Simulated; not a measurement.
# Offsets and T(E) for ZrS2/MgBr2, part 3 of 4

Is the second crystal in ZrS2/MgBr2 a barrier for electrons, for holes, or both? The lead is ZrS2 1T layers and the layer set into it MgBr2 1T layers, on a common net of side 3.75 Å (+2.2 % and -2.1 % against typed lattice constants near PBE's). Layer spacings come from each crystal relaxed along the normal on that net, and the joins take the mean spacing. The first steps treat the bulk crystals alone. r2SCAN has lattice constants of its own, so the true strain differs.

r2SCAN+D3(BJ) DFT, plane waves, PAW files (the session's first sound run).

So far, slowest decay in the lead, at its filling level (Å⁻¹): step 6 (T(E) of the stack, stack ZrS2 12 / MgBr2 3, barrier …) 0.189.

## Step 7: Transmission through the layer, stack ZrS2 12 / MgBr2 6, barrier thickness 12.52 Å

Level of this step: r2SCAN DFT, plane waves, PAW files; ballistic transmission by layer matching, the first crystal as both leads.

System of this step: ZrS2 (12) / MgBr2 (6). The cell holds 18 atoms: 8 S, 4 Zr, 4 Br and 2 Mg. Its edges and angles: a = 3.750 Å, b = 3.750 Å, c = 35.812 Å, α = 90.0°, β = 90.0°, γ = 120.0°. Regions: 0: ZrS2, 12 atoms (8 S and 4 Zr); 1: MgBr2, 6 atoms (4 Br and 2 Mg). The structure's axis is c.

A thicker layer on the same net, with the same lead.

The input, input.yaml:

```yaml
crystal:
  lattice:
    - [3.75, 0.0, 0.0]
    - [-1.875, 3.2475952642, 0.0]
    - [0.0, 0.0, 35.8116306086]
  atoms:
    - { symbol: S, position: [0.3333333333, 0.6666666667, 0.0] }
    - { symbol: Zr, position: [0.0, 0.0, 0.0391912665] }
    - { symbol: S, position: [0.6666666667, 0.3333333333, 0.0783825331] }
    - { symbol: S, position: [0.3333333333, 0.6666666667, 0.161553591] }
    - { symbol: Zr, position: [0.0, 0.0, 0.2007448576] }
    - { symbol: S, position: [0.6666666667, 0.3333333333, 0.2399361241] }
    - { symbol: S, position: [0.3333333333, 0.6666666667, 0.323107182] }
    - { symbol: Zr, position: [0.0, 0.0, 0.3622984486] }
    - { symbol: S, position: [0.6666666667, 0.3333333333, 0.4014897151] }
    - { symbol: S, position: [0.3333333333, 0.6666666667, 0.4846607731] }
    - { symbol: Zr, position: [0.0, 0.0, 0.5238520396] }
    - { symbol: S, position: [0.6666666667, 0.3333333333, 0.5630433061] }
    - { symbol: Br, position: [0.3333333333, 0.6666666667, 0.6505106096] }
    - { symbol: Mg, position: [0.0, 0.0, 0.6930752441] }
    - { symbol: Br, position: [0.6666666667, 0.3333333333, 0.7356398786] }
    - { symbol: Br, position: [0.3333333333, 0.6666666667, 0.8274034275] }
    - { symbol: Mg, position: [0.0, 0.0, 0.869968062] }
    - { symbol: Br, position: [0.6666666667, 0.3333333333, 0.9125326965] }
kpoints:
  mp_grid: { grid: [8, 8, 1] }
scf:
  occupations: { method: fixed }
  max_iter: 120
hamiltonian:
  xc: r2scan
output:
  eigenvalues: true
  dos: { projected: true, e_range: [-5, 7], de: 0.05 }
  transmission:
    leads: [[4, 7]]
    kpoints: [[0.0, 0.0], [0.0, 0.5]]
    e_range: [-1.5, 3.3]
    de: 0.06
  write_potential: true
  write_density: true
  volumetric_format: npy
  elf: true
checkpoint:
  write: b6.run
  compress: false
  write_wavefunctions: false
```

Run with:

```sh
$ dft run input.yaml --threads 4 --pin off --max-ram 10240MiB --backend cpu --events-out ev --progress --plain --runs-dir out
```

Numbers of over 12 decimals in the logs are rounded to 6 here.

Output:

```text
[...]
Crystal: 18 atoms, lattice volume = 436.131 Å³
Basis set: ecut = 500 eV, 11027 PW (Γ), exchange–correlation on 120×120×1080 points (64 copies of the dense FFT grid, shifted against one another)
Bands: 90, of which v1, the nominal top of the filled ones, is band 72 counted from 1 (71 counted from 0)
Symmetry: 12 space group operations
[...]
k-points: 10 of 64
[...]
SCF iter   1: F=—  HF=-39082.404479 eV  |F-HF|=—  |Δ(HF+E_count)|=         —  Δρ=6.60e-3  dr2=4.42e-1  dr2_τ=1.51e-1  ethr=1.77e-3  ⟨swp⟩=5.0  Hψ=2932  notcnv=0  defer=150
[...]
SCF iter   9: F=-39082.535709 eV  HF=-39082.535709 eV  |F-HF|=2.62e-8  |Δ(HF+E_count)|=   9.06e-8  Δρ=2.60e-6  dr2=5.97e-8  dr2_τ=3.27e-9  ethr=6.94e-11  ⟨swp⟩=11.0  Hψ=4301  notcnv=0
SCF 1 converged in 9 iterations: F = -39082.535709 eV  dr2 = 5.97e-8
[...]
transmission: 14 of 122 steps passed
transmission: 26 of 122 steps passed
[...]
transmission: 122 of 122 steps passed
SCF converged after 9 iterations
Free energy (F): -39082.535709 eV
[...]
Internal energy: -39082.535709 eV  (E = F + TS)
E sigma→0 (E₀):  -39082.535709 eV
Fermi energy:    5.482960 eV
[...]
--- Band table (eV; the first three rows and the last of 10) ---
  k-point 0: bands = [... 68 lower, 5.1827, 5.2180, 5.2180, 5.4643, 7.2217, 7.2217, 7.2322, 7.2322, ... 14 higher]
  k-point 1: bands = [... 68 lower, 4.8896, 4.9151, 5.2299, 5.4830, 7.3120, 7.3337, 7.3612, 7.3841, ... 14 higher]
  k-point 2: bands = [... 68 lower, 4.7804, 4.9124, 5.0823, 5.2246, 7.1937, 7.2122, 7.2386, 7.2643, ... 14 higher]
  k-point 9: bands = [... 68 lower, 4.0147, 4.0169, 4.0358, 4.0452, 7.7473, 7.7572, 7.7675, 7.7736, ... 14 higher]
--- Transmission ---
  basis      : 121 plane waves across, 61 finite elements along
  points     : 2, as listed
[...]
channels       : 0.000000e0 a spin
[...]
slowest decay  : 0.1875 /Å at (0.0000, 0.0000)
  junction   : crystal 0 to crystal 0, 10.08 to 40.11 Å
    transmission   : 0.000000e0 a spin
[...]
```

Elapsed: 19 s, on 4 threads of Intel Xeon Platinum 8488C (Sapphire Rapids), shared host; peak memory 2.4 GiB.

This step gave:

| Quantity | Value |
| --- | --- |
| free energy | -39082.5357 eV |
| Fermi energy | 5.483 eV |
| gap on the k-mesh | 1.410 eV |

One spin. The transmission, mean over the listed wavevectors by energy, zero at the highest filled level on the SCF mesh:

energy (eV), transmission, mean over the listed wavevectors and a bar:
```
    -1.50      0.246 ##############################
    -1.32      0.134 ################
    -1.14      0.075 #########
    -1.02      0.052 ######
    -0.84      0.030 ####
    -0.66      0.018 ##
    -0.48      0.010 #
    -0.36      0.007 #
    -0.18      0.003 
     0.00      0.001 
     0.18      0.000 
     0.30      0.000 
     0.48      0.000 
     0.66      0.000 
     0.84      0.000 
     0.96      0.000 
     1.14      0.000 
     1.32      0.000 
     1.50      0.000 
     1.62      0.000 
     1.80      0.000 
     1.98      0.000 
     2.16      0.000 
     2.28      0.000 
     2.46      0.000 
     2.64      0.000 
     2.82      0.000 
     2.94      0.002 
     3.12      0.000 
     3.30      0.000
```

Projected DOS an atom over height of the atomic layer and energy from the Fermi level. Layers: S Zr S S Zr S S Zr S S Zr S Br Mg Br Br Mg Br; projections on atoms miss part of the total, and the computed bands can run out at the top of the range; a column is the mean of 2 neighbouring layers, the last of those left over.

Ten even steps from '_' (0.00 states/eV) to '@' (2.88 states/eV), each cell a mean:
```
__________________
==__====__==______
**..****..**______
::__::::__::______
::__::::__::______
==__++++__==______
..__....__..______
__________________
__________________
__________________
__________________
..::....::..______
::--::::--::__..__
::==::::==::--##--
--==----==--++@@++
--==----==----**--
============::++::
============..--..
------------..::..
::--------::--++--
____________--==--
__________________
```
Columns: height of the atomic layer (Å) from 0.7 to 31.9 (not evenly spaced); rows upwards: energy from the Fermi level (eV) from -4.97 to 4.22.

Electrostatic potential energy in the ca plane at fractional y = 0.000, with atoms of Zr and Mg within 0.2 Å of it. With pseudopotentials it is smooth inside the atoms' cores, unlike the true potential.

Values in eV, 6 rows by 16 columns, each cell a mean:
```
 -9 -55 -10  10  11   9 -19 -53  -2  10  11   7 -30 -46   3  11
  4  -8   3  10  11   9   1  -7   5  10  11   8  -1  -5   7  11
  6   7   6   9  11   8   7   7   6   9  11   7   7   7   6  10
  6   5   6   9  11   8   6   5   6  10  11   8   6   5   7  10
  1 -21   0  10  11   9  -4 -20   4  11  11   8  -9 -16   6  11
-13 -63 -15  10  11   8 -25 -61  -5  10  11   7 -37 -54   2  11
```
Columns run along c (16.0 Å, from fractional 0.00 to 0.45 of the cell; values clipped at the 3rd and 97th percentile), rows up along a (3.8 Å). Atoms in or near the plane, at fractional coordinates: Zr at (0.04, 0.00), Zr at (0.20, 0.00), Zr at (0.36, 0.00).

ELF in the ca plane at fractional y = 0.000, with atoms of Zr and Mg within 0.2 Å of it. It is the smooth field of the valence electrons, not physical close to the nuclei.

Ten even steps from '0' (0.00) to '9' (0.82), each cell a mean:
```
00000496695000000000001444100000000000003443
00232269972232000012331131023210000123311220
02576323323675200157775101477752001467762003
03799741147998400379997312799985002799984116
04899862268998500489998413799996103899985126
04899852258998500489998413799985003799985126
03688621125887300268886202688874002688873114
01354246642354100134552010155531000245530001
00111399994011000001110344011100000001102441
00000593396000000000001424200000000000004334
```
Columns run along c (16.0 Å, from fractional 0.45 to 0.90 of the cell), rows up along a (3.8 Å). Atoms in or near the plane, at fractional coordinates: Zr at (0.52, 0.00), Mg at (0.69, 0.00), Mg at (0.87, 0.00).

Valence density in the ca plane at fractional y = 0.000, with atoms of Zr and Mg within 0.2 Å of it. It is the smooth field of the valence electrons, not physical close to the nuclei.

Ten even steps from '0' (0.0 e/Å³) to '9' (3.8 e/Å³), each cell a mean:
```
01699820000000000169982000000000016998200000
00256310000000000025631000000000002563100000
00011000000000000001100000000000000110000000
00000000000000000000000000000000000000000000
00000000000000000000000000000000000000000000
00000000000000000000000000000000000000000000
00000000000000000000000000000000000000000000
00123100000000000012310000000000001231000000
01489610000000000148961000000000014896100000
01798920000000000179892000000000017989200000
```
Columns run along c (16.0 Å, from fractional 0.00 to 0.45 of the cell), rows up along a (3.8 Å). Atoms in or near the plane, at fractional coordinates: Zr at (0.04, 0.00), Zr at (0.20, 0.00), Zr at (0.36, 0.00).

At the listed wavevectors the lead's channels close after +0.12 eV and open again at +1.44 eV (grid energies). At +1.64 eV, 0.2 eV over the upper of these grid energies, the mean transmission is 0, and at -0.08 eV it is 0.0020. In the worse lead the potential repeats within 15 meV, which the program lets pass.

## Step 8: Aligning the bands

This step: Band offsets by the line-up of averaged potentials, r2SCAN DFT, plane waves, PAW files.

The middles of both crystals in the thickest stack are taken as bulk-like. The averaged potential there ties each bulk run's band edges to one scale.

The input, align.yaml:

```yaml
offset:
  left: { bulk: { run: ZrS2.run }, window: [6.319, 14.084], period: 5.7855 }
  right:
    bulk: { run: MgBr2.run }
    window: [24.803, 31.137]
    period: 6.3348
  interface: { run: b6.run, axis: 3 }
```

Run with:

```sh
$ dft align-bands align.yaml -- --threads 4 --pin off
```

Output:

```text
valence offset -1.167 eV, conduction offset +3.026 eV (right less left)
  left: levels by r2scan on the potential of r2scan; from 6.32 to 14.08 Å its average varies by 0.0001 eV and climbs by -0.0000; the bulk's density to 0.00 %
  right: levels by r2scan on the potential of r2scan; from 24.80 to 31.14 Å its average varies by 0.0018 eV and climbs by +0.0004; the bulk's density to 0.00 %
  line-up +0.8313 eV
```

Wall time 0.07 s (4 threads).

Numbers from this step:

- valence-band offset: -1.167 eV
- conduction-band offset: 3.026 eV
- line-up of the mean potentials: 0.8313 eV
- climb of the potential across the left window: -1.43e-5 eV
- climb of the potential across the right window: 3.61e-4 eV

The valence offset is -1.17 eV. Inside the windows the averaged potential varies by 0.0018 eV at most, within the program's limit of 0.03 eV. By hand: the valence edge lies +2.910 eV from the mean potential in the first crystal and +0.912 eV in the second, and the means differ by +0.831 eV across the join, so the offset is (+0.912) − (+2.910) + (+0.831) = -1.167 eV.

## Step 9: The alignment as a diagram

This step: Band alignment, r2SCAN DFT, plane waves, PAW files.

No new run: the edges on one scale.

The band alignment (eV, zero at the valence edge of the left side):

|  | conduction bottom | valence top |
| --- | --- | --- |
| ZrS2 (r2SCAN) | 1.27 | 0.00 |
| MgBr2 (r2SCAN) | 4.30 | -1.17 |

## Step 10: Relaxation

This step: r2SCAN+D3(BJ) DFT, plane waves, PAW files.

The stack is relaxed at a fixed cell, since the spacings at the joins were only estimated. The total length stays as laid. The atoms in the middle of the lead are held.

input.yaml, as its differences from that of step 7:

```diff
@@ -31,17 +31,8 @@
   xc: r2scan
+  dispersion: d3bj
+relax:
+  f_tol: 0.03
+  max_steps: 40
+  constraints: [{ sites: [3, 4, 5, 6, 7, 8] }]
 output:
-  eigenvalues: true
-  dos: { projected: true, e_range: [-5, 7], de: 0.05 }
-  transmission:
-    leads: [[4, 7]]
-    kpoints: [[0.0, 0.0], [0.0, 0.5]]
-    e_range: [-1.5, 3.3]
-    de: 0.06
-  write_potential: true
-  write_density: true
-  volumetric_format: npy
-  elf: true
-checkpoint:
-  write: b6.run
-  compress: false
-  write_wavefunctions: false
+  forces: true
```

Run with:

```sh
$ dft run input.yaml --threads 4 --pin off --max-ram 10240MiB --backend cpu --events-out ev --progress --plain --runs-dir out
```

Output:

```text
[...]
Crystal: 18 atoms, lattice volume = 436.131 Å³
Basis set: ecut = 500 eV, 11027 PW (Γ), exchange–correlation on 120×120×1080 points (64 copies of the dense FFT grid, shifted against one another)
Bands: 90, of which v1, the nominal top of the filled ones, is band 72 counted from 1 (71 counted from 0)
Symmetry: 12 space group operations
[...]
k-points: 10 of 64
[...]
SCF iter   1: F=—  HF=-39085.074967 eV  |F-HF|=—  |Δ(HF+E_count)|=         —  Δρ=6.61e-3  dr2=4.42e-1  dr2_τ=1.51e-1  ethr=1.77e-3  ⟨swp⟩=5.0  Hψ=2800  notcnv=0  defer=151
[...]
SCF iter   7: F=-39085.206310 eV  HF=-39085.206311 eV  |F-HF|=1.79e-6  |Δ(HF+E_count)|=   1.11e-6  Δρ=1.70e-5  dr2=3.40e-6  dr2_τ=9.02e-8  ethr=1.56e-8  ⟨swp⟩=4.9  Hψ=3078  notcnv=0
SCF 1 converged in 7 iterations: F = -39085.206310 eV  dr2 = 3.40e-6
[...]
relax step   1: F+E_penalty+E_count = -39085.20630954 eV  Δ(F+E_penalty+E_count) = +0.000e0 eV  max|allowed force component| = 1.066e-2 eV/Å  Δτ_max = 0.0000 Å  (7 SCF iters, dr2 threshold 2.25e-5 eV, accepted)
[...]
SCF iter   4: F=-39085.206311 eV  HF=-39085.206311 eV  |F-HF|=9.50e-9  |Δ(HF+E_count)|=   5.50e-8  Δρ=9.07e-7  dr2=1.51e-8  dr2_τ=5.18e-10  ethr=6.94e-11  ⟨swp⟩=5.0  Hψ=3178  notcnv=0
SCF 2 converged in 4 iterations: F = -39085.206311 eV  dr2 = 1.51e-8
relax step   2: F+E_penalty+E_count = -39085.20631139 eV  Δ(F+E_penalty+E_count) = -1.844e-6 eV  max|allowed force component| = 1.088e-2 eV/Å  Δτ_max = 0.0000 Å  (4 SCF iters, accepted)
[...]
SCF iter   2: F=-39085.206311 eV  HF=-39085.206311 eV  |F-HF|=2.59e-9  |Δ(HF+E_count)|=   1.39e-9  Δρ=5.30e-7  dr2=5.65e-9  dr2_τ=5.53e-11  ethr=1.05e-11  ⟨swp⟩=3.1  Hψ=2226  notcnv=0
SCF 3 converged in 2 iterations: F = -39085.206311 eV  dr2 = 5.65e-9
SCF converged after 2 iterations
Free energy (F): -39085.206311 eV
[...]
Internal energy: -39085.206311 eV  (E = F + TS)
E sigma→0 (E₀):  -39085.206311 eV
Fermi energy:    5.482985 eV
[...]
--- Forces (eV/Å), atoms counted from 1 ---
  atom   1  S      0.00000000    -0.00000000     0.00373004
  atom   2  Zr    -0.00000000     0.00000000    -0.00370748
  atom   3  S      0.00000000     0.00000000     0.00291159
  atom   4  S      0.00000000    -0.00000000     0.00028680
  atom   5  Zr     0.00000000     0.00000000     0.00037157
  atom   6  S      0.00000000     0.00000000     0.00019716
  atom   7  S      0.00000000    -0.00000000    -0.00019716
  atom   8  Zr    -0.00000000    -0.00000000    -0.00037157
  atom   9  S      0.00000000     0.00000000    -0.00028680
  atom  10  S      0.00000000    -0.00000000    -0.00291159
  atom  11  Zr     0.00000000    -0.00000000     0.00370748
  atom  12  S      0.00000000     0.00000000    -0.00373004
  atom  13  Br     0.00000000     0.00000000     0.01088811
  atom  14  Mg    -0.00000000    -0.00000000    -0.00522028
  atom  15  Br     0.00000000    -0.00000000    -0.00259143
  atom  16  Br     0.00000000     0.00000000     0.00259143
  atom  17  Mg     0.00000000     0.00000000     0.00522028
  atom  18  Br     0.00000000    -0.00000000    -0.01088811
  max |Σ_I F_I| component: 1.86e-17 eV/Å
--- Relaxed structure (2 steps of the walk, 2 accepted, 0 SCFs on fresh bases) ---
  F+E_penalty+E_count = -39085.20631139 eV   max|allowed force component| = 1.088e-2 eV/Å
  atoms:
    - { symbol: S, position: [0.333333, 0.666667, 1.1111118198354261e-11] }
    - { symbol: Zr, position: [0.0, 0.0, 0.039191] }
    - { symbol: S, position: [0.666667, 0.333333, 0.078383] }
    - { symbol: S, position: [0.333333, 0.666667, 0.161554] }
    - { symbol: Zr, position: [0.0, 0.0, 0.200745] }
    - { symbol: S, position: [0.666667, 0.333333, 0.239936] }
    - { symbol: S, position: [0.333333, 0.666667, 0.323107] }
    - { symbol: Zr, position: [0.0, 0.0, 0.362298] }
    - { symbol: S, position: [0.666667, 0.333333, 0.401490] }
    - { symbol: S, position: [0.333333, 0.666667, 0.484661] }
    - { symbol: Zr, position: [0.0, 0.0, 0.523852] }
    - { symbol: S, position: [0.666667, 0.333333, 0.563043] }
    - { symbol: Br, position: [0.333333, 0.666667, 0.650511] }
    - { symbol: Mg, position: [0.0, 0.0, 0.693075] }
    - { symbol: Br, position: [0.666667, 0.333333, 0.735640] }
    - { symbol: Br, position: [0.333333, 0.666667, 0.827403] }
    - { symbol: Mg, position: [0.0, 0.0, 0.869968] }
    - { symbol: Br, position: [0.666667, 0.333333, 0.912533] }
```

It took 16 s on 4 threads; peak memory 2.4 GiB.

No atom moved by 0.005 Å in the relaxation.

Numbers from this step:

```
free energy : -39085.2063 eV
```

The largest force component on a free atom ends at 0.011 eV/Å.

## Step 11: T(E) with relaxed joins, stack ZrS2 12 / MgBr2 6, barrier thickness 12.52 Å

This step: r2SCAN DFT, plane waves, PAW files; ballistic transmission by layer matching, the first crystal as both leads.

T(E) again on the relaxed positions.

input.yaml, as its differences from that of step 10:

```diff
@@ -31,8 +31,16 @@
   xc: r2scan
-  dispersion: d3bj
-relax:
-  f_tol: 0.03
-  max_steps: 40
-  constraints: [{ sites: [3, 4, 5, 6, 7, 8] }]
 output:
-  forces: true
+  eigenvalues: true
+  dos: null
+  transmission:
+    leads: [[4, 7]]
+    kpoints: [[0.0, 0.0], [0.0, 0.5]]
+    e_range: [-1.5, 3.3]
+    de: 0.06
+  write_potential: true
+  write_density: true
+  volumetric_format: npy
+checkpoint:
+  write: relaxed.run
+  compress: false
+  write_wavefunctions: false
```

Output:

```text
[...]
Crystal: 18 atoms, lattice volume = 436.131 Å³
Basis set: ecut = 500 eV, 11027 PW (Γ), exchange–correlation on 120×120×1080 points (64 copies of the dense FFT grid, shifted against one another)
Bands: 90, of which v1, the nominal top of the filled ones, is band 72 counted from 1 (71 counted from 0)
Symmetry: 12 space group operations
[...]
k-points: 10 of 64
[...]
SCF iter   1: F=—  HF=-39082.404479 eV  |F-HF|=—  |Δ(HF+E_count)|=         —  Δρ=6.60e-3  dr2=4.42e-1  dr2_τ=1.51e-1  ethr=1.77e-3  ⟨swp⟩=5.0  Hψ=2932  notcnv=0  defer=150
[...]
SCF iter   9: F=-39082.535709 eV  HF=-39082.535709 eV  |F-HF|=2.62e-8  |Δ(HF+E_count)|=   9.06e-8  Δρ=2.60e-6  dr2=5.97e-8  dr2_τ=3.27e-9  ethr=6.94e-11  ⟨swp⟩=11.0  Hψ=4301  notcnv=0
SCF 1 converged in 9 iterations: F = -39082.535709 eV  dr2 = 5.97e-8
[...]
transmission: 14 of 122 steps passed
transmission: 26 of 122 steps passed
[...]
transmission: 122 of 122 steps passed
SCF converged after 9 iterations
Free energy (F): -39082.535709 eV
[...]
Internal energy: -39082.535709 eV  (E = F + TS)
E sigma→0 (E₀):  -39082.535709 eV
Fermi energy:    5.482960 eV
[...]
--- Band table (eV; the first three rows and the last of 10) ---
  k-point 0: bands = [... 68 lower, 5.1827, 5.2180, 5.2180, 5.4643, 7.2217, 7.2217, 7.2322, 7.2322, ... 14 higher]
  k-point 1: bands = [... 68 lower, 4.8896, 4.9151, 5.2299, 5.4830, 7.3120, 7.3337, 7.3612, 7.3841, ... 14 higher]
  k-point 2: bands = [... 68 lower, 4.7804, 4.9124, 5.0823, 5.2246, 7.1937, 7.2122, 7.2386, 7.2643, ... 14 higher]
  k-point 9: bands = [... 68 lower, 4.0147, 4.0169, 4.0358, 4.0452, 7.7473, 7.7572, 7.7675, 7.7736, ... 14 higher]
--- Transmission ---
  basis      : 121 plane waves across, 61 finite elements along
  points     : 2, as listed
[...]
channels       : 0.000000e0 a spin
[...]
slowest decay  : 0.1875 /Å at (0.0000, 0.0000)
  junction   : crystal 0 to crystal 0, 10.08 to 40.11 Å
    transmission   : 0.000000e0 a spin
[...]
```

Elapsed: 19 s, on 4 threads; peak memory 2.4 GiB.

Numbers from this step:

```yaml
free_energy: -39082.5357 eV
```

One spin. Table of transmission, mean over the listed wavevectors by energy, zero at the highest filled level on the SCF mesh:

| energy (eV) | transmission, mean over the listed wavevectors |
| --- | --- |
| -1.50 | 0.246 |
| -1.32 | 0.134 |
| -1.14 | 0.0751 |
| -1.02 | 0.0520 |
| -0.84 | 0.0303 |
| -0.66 | 0.0177 |
| -0.48 | 0.0102 |
| -0.36 | 0.00688 |
| -0.18 | 0.00341 |
| 0.00 | 0.00112 |
| 0.18 | 0 |
| 0.30 | 0 |
| 0.48 | 0 |
| 0.66 | 0 |
| 0.84 | 0 |
| 0.96 | 0 |
| 1.14 | 0 |
| 1.32 | 0 |
| 1.50 | 1.3e-5 |
| 1.62 | 0 |
| 1.80 | 0 |
| 1.98 | 0 |
| 2.16 | 0 |
| 2.28 | 0 |
| 2.46 | 0 |
| 2.64 | 0 |
| 2.82 | 0 |
| 2.94 | 0.00208 |
| 3.12 | 0 |
| 3.30 | 0 |

At the listed wavevectors the lead's channels close after +0.12 eV and open again at +1.44 eV (grid energies). At +1.64 eV, 0.2 eV over the upper of these grid energies, the mean transmission is 0, and at -0.08 eV it is 0.0020. In the worse lead the potential repeats within 15 meV, which the program lets pass.

(Part 3 of 4 ends here.)

[Logs are printed without paths, hosts, clocks, repeated set-up lines and the standing remarks that a program may print on its own settings, such as how far it seeks lower states.]

[Hosts, paths, dates, database ids (printed as entryN), source tags and the programs' standing remarks are cut or masked in the printed files.]
